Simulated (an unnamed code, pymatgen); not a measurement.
## BaSn2MoPt: calculated diffraction lines

Space group I4mm (no. 107), a = 4.8249 Å, c = 10.8958 Å.

| site | atom | x | y | z |
| --- | --- | --- | --- | --- |
| 2a | Pt | 0 | 0 | 0.3764 |
| 2a | Ba | 1/2 | 1/2 | 0.4798 |
| 4b | Sn | 1/2 | 0 | 0.2309 |
| 2a | Mo | 1/2 | 1/2 | 0.1065 |

A made-up structure: cell and coordinates come from a PBE relaxation of a made-up starting structure.

Give the powder pattern for neutrons of λ = 1 Å, 2θ from 2° to 40° (all lines; no thermal factor).

```tsv
2θ (°)	d (Å)	I	hkl
10.532	5.4479	6.9	002
13.015	4.4117	30.8	101
16.855	3.4117	13.7	110
19.845	2.9017	50.2	103
19.915	2.8915	100.0	112
21.154	2.7239	1.7	004
23.924	2.4124	99.4	200
26.202	2.2058	4.6	202
27.170	2.1287	71.9	114
27.328	2.1166	14.5	211
29.164	1.9860	45.3	105
31.273	1.8551	41.9	213
31.964	1.8160	4.9	006
32.145	1.8060	3.0	204
34.088	1.7058	50.8	220
35.774	1.6279	2.6	222
36.349	1.6030	9.5	116
36.632	1.5910	4.2	301
38.065	1.5333	55.3	215
38.259	1.5258	5.7	310
39.453	1.4814	1.9	107
39.755	1.4706	13.5	303
39.792	1.4692	54.1	312
```

The strongest lines are 112 at 19.91°, 200 at 23.92° and 114 at 27.17°. These are simulated lines (pymatgen; kinematic powder neutron diffraction, constant wavelength, bound coherent scattering lengths of natural elements, Lorentz factor 1/(sin² θ cos θ), nuclear scattering alone).

Intensity goes as |F|² × multiplicity × Lorentz factor, with F = Σ b exp(−B s²) × Σ exp 2πi(hx + ky + lz) over the elements, s = sin θ/λ (b in fm):

| hkl | s (Å⁻¹) | Pt: b·T × phase sum | Ba: b·T × phase sum | Sn: b·T × phase sum | Mo: b·T × phase sum | abs F | m | L | I |
| --- | --- | --- | --- | --- | --- | --- | --- | --- | --- |
| 112 | 0.173 | 9.60 × (0.04-2.00i) | 5.07 × (1.94-0.50i) | 6.22 × (3.89-0.95i) | 6.71 × (0.46+1.95i) | 40.2 | 8 | 34.0 | 100.0 |
| 103 | 0.172 | 9.60 × (1.38+1.45i) | 5.07 × (1.86-0.74i) | 6.22 × (0.00) | 6.71 × (0.84-1.81i) | 28.4 | 8 | 34.2 | 50.2 |
| 213 | 0.270 | 9.60 × (1.38+1.45i) | 5.07 × (1.86-0.74i) | 6.22 × (0.00) | 6.71 × (0.84-1.81i) | 28.4 | 16 | 14.3 | 42.0 |

For 112, |F| is 59 % of what all atoms in phase would give; for 213 it is 42 %.

What the underlying runs cost (BaSn2MoPt), all on 4 threads of Arm Neoverse V1, shared host:

| program | run | level | atoms | k-mesh | cutoff | wall time |
| --- | --- | --- | --- | --- | --- | --- |
| pymatgen | neutron powder pattern | – | – | – | – | 1.7 s |
| unnamed code | cell relaxation | PBE | 5 | 8×8×8 | 420 eV | 46 s |

[Logs are printed without paths, hosts, clocks, repeated set-up lines and the standing remarks that a program may print on its own settings, such as how far it seeks lower states.]

[A formula made up here can match a known compound.]
